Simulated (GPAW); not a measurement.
**1 ML Fe on Cu(001), 3 substrate layers: from the magnetic state to anisotropy**

Wanted: anisotropy for 1 ML Fe on Cu(001), 3 substrate layers, with the cost of each step.

Calculated with GPAW 26.7.0; PBE; plane waves with GPAW's PAW setups, scalar-relativistic.

Report form: the programs' logs are mostly left out.

## (1) Starting point

The cell holds 4 atoms: 3 Cu and 1 Fe. Its edges and angles: a = 2.556 Å, b = 2.556 Å, c = 19.397 Å, α = 90.0°, β = 90.0°, γ = 90.0°. pseudomorphic film on the substrate's lattice, hard-sphere layer spacings, unrelaxed, 14 A of vacuum. Vacuum lies along c.

As a file:

```
Cu Fe
1.0
     2.55619    0.00000    0.00000
     0.00000    2.55619    0.00000
     0.00000    0.00000   19.39682
Cu Fe
3 1
Direct
  0.00000 0.00000 0.36088
  0.50000 0.50000 0.45407
  0.00000 0.00000 0.54726
  0.50000 0.50000 0.63912
```

## (2) Ground-state run

All later steps read the density of this run.

File order1.py:

```python
import json
import numpy as np
from ase import Atoms
from ase.parallel import paropen, parprint
from gpaw import GPAW

atoms = Atoms(['Cu', 'Cu', 'Cu', 'Fe'],
    cell=[[2.556191, 0.0, 0.0],
         [0.0, 2.556191, 0.0],
         [0.0, 0.0, 19.396817]],
    scaled_positions=[[0.0, 0.0, 0.360884],
         [0.5, 0.5, 0.454069],
         [0.0, 0.0, 0.547255],
         [0.5, 0.5, 0.639116]],
    pbc=True,
    magmoms=[0.0, 0.0, 0.0, 2.8])
atoms.calc = GPAW(mode={'name': 'pw', 'ecut': 500},
    xc='PBE',
    kpts={'size': (14, 14, 1), 'gamma': True},
    occupations={'name': 'fermi-dirac', 'width': 0.05},
    convergence={'density': 1e-05, 'energy': 1e-05},
    maxiter=250,
    symmetry={'tolerance': 1e-4},
    txt='order1.txt')
e = atoms.get_potential_energy(force_consistent=True)
res = {'free_energy': e, 'energy_sigma0': atoms.get_potential_energy(), 'fermi_energy': atoms.calc.get_fermi_level()}
res['moments'] = atoms.get_magnetic_moments().tolist()
res['total'] = atoms.get_magnetic_moment()
parprint('site moments (muB):', np.round(res['moments'], 3))
parprint(f"total moment: {res['total']:.3f} muB")
parprint(f'free energy: {e:.6f} eV')
atoms.calc.write('order1.gpw')
with paropen('results.json', 'w') as f:
    json.dump(res, f)
```

Launch:

```console
$ OMP_NUM_THREADS=1 mpirun -n 4 gpaw python order1.py > order1.log
```

Elapsed: 71 s, on 4 MPI ranks of Arm Neoverse V1, shared host; peak memory 0.93 GiB.

Spin moment in the augmentation sphere by atom:

| atom | spin moment in the augmentation sphere (μB) |
| --- | --- |
| Cu1 | 0.00 |
| Cu2 | -0.02 |
| Cu3 | 0.05 |
| Fe4 | 2.76 |

Read from the output:

- magnetization: 2.822 μB
- final state: ferromagnetic

After 25 cycles the largest moment stands at 2.76 μB.

## (3) States for the response

The steps that follow sum over empty states, which the ground-state run does not converge; 38 states a spin are converged here at the frozen density and written with their wave functions.

It starts from the saved density of the lowest of the states tried.

File nscf.py:

```python
from gpaw import GPAW

calc = GPAW('order1.gpw').fixed_density(
    kpts={'size': (20, 20, 1), 'gamma': True},
    nbands=42,
    convergence={'bands': 38, 'eigenstates': 1e-9},
    eigensolver='ppcg',
    parallel={'domain': 1},
    txt='nscf.txt')
calc.write('nscf.gpw', mode='all')
```

Launch:

```console
$ OMP_NUM_THREADS=1 mpirun -n 4 gpaw python nscf.py > nscf.log
```

Elapsed: 2.5 min, on 4 MPI ranks; peak memory 1.2 GiB.

## (4) Easy axis by the force theorem

Spin–orbit coupling is added in the basis of the saved states for each direction of the moments. The change in the band energy is the anisotropy energy, with no new self-consistent run.

File anisotropy.py:

```python
import json
import numpy as np
from ase.parallel import paropen, parprint
from gpaw import GPAW
from gpaw.spinorbit import soc_eigenstates

calc = GPAW('nscf.gpw')
angles = [[0.0, 0.0], [90.0, 0.0], [90.0, 90.0], [45.0, 0.0]]  # theta, phi in degrees
res = {'rows': []}
for scale in [1.0]:
    e0 = None
    for theta, phi in angles:
        soc = soc_eigenstates(calc, n2=38, scale=scale, theta=theta, phi=phi)
        e = soc.calculate_band_energy()
        e0 = e if e0 is None else e0
        orbital = soc.get_orbital_magnetic_moments()
        res['rows'].append([scale, theta, phi, 1000 * (e - e0), orbital.tolist()])
        parprint(f'scale {scale} theta {theta:6.1f} phi {phi:6.1f}  dE = {1000 * (e - e0):9.4f} meV  |L| =', np.round(np.linalg.norm(orbital, axis=1), 4))
with paropen('results.json', 'w') as f:
    json.dump(res, f)
```

Launch:

```console
$ OMP_NUM_THREADS=1 mpirun -n 4 gpaw python anisotropy.py > anisotropy.log
```

The job ended after 6.8 s (4 MPI ranks; peak memory 1.1 GiB; 27 s of CPU time).

Directions, in the order of the table: the normal; the first cell vector; the in-plane normal to it; 0.50 of the way from the normal to the first cell vector.

Theta from the Cartesian z axis, phi from x; spin up lies along the direction. Anisotropy, by row:

| spin-orbit scale | theta (degrees) | phi (degrees) | band energy less the first direction's (meV a cell) | orbital moment of atom 4 along the direction (μB) | sum of orbital moments along the direction (μB a cell) |
| --- | --- | --- | --- | --- | --- |
| 1 | 0 | 0 | 0 | 0.07822 | 0.08379 |
| 1 | 90 | 0 | 0.3101 | 0.0737 | 0.07892 |
| 1 | 90 | 90 | 0.3101 | 0.0737 | 0.07892 |
| 1 | 45 | 0 | 0.155 | 0.07593 | 0.08133 |

## (5) What came out

- state: ferromagnetic
- largest site moment: 2.76 μB
- spread of the directions' energies: 0.310 meV a cell
- easiest direction tried: the normal

About the ferromagnetic state the directions differ by 0.310 meV a cell, with the normal easiest. The anisotropy comes from the force theorem at a frozen potential; it needs a check on a finer mesh, and shape anisotropy is not in it.

[Logs and program files are shortened in this print: banners, set-up blocks, solver, clock and traceback lines can be left out without a mark of their own.]

[Logs are printed without paths, hosts, clocks, repeated set-up lines and the standing remarks that a program may print on its own settings, such as how far it seeks lower states.]

[Hosts, paths, dates, database ids (printed as entryN), source tags and the programs' standing remarks are cut or masked in the printed files.]

[Where a cell is said to come from a database of computed structures, the database is the Materials Project.]
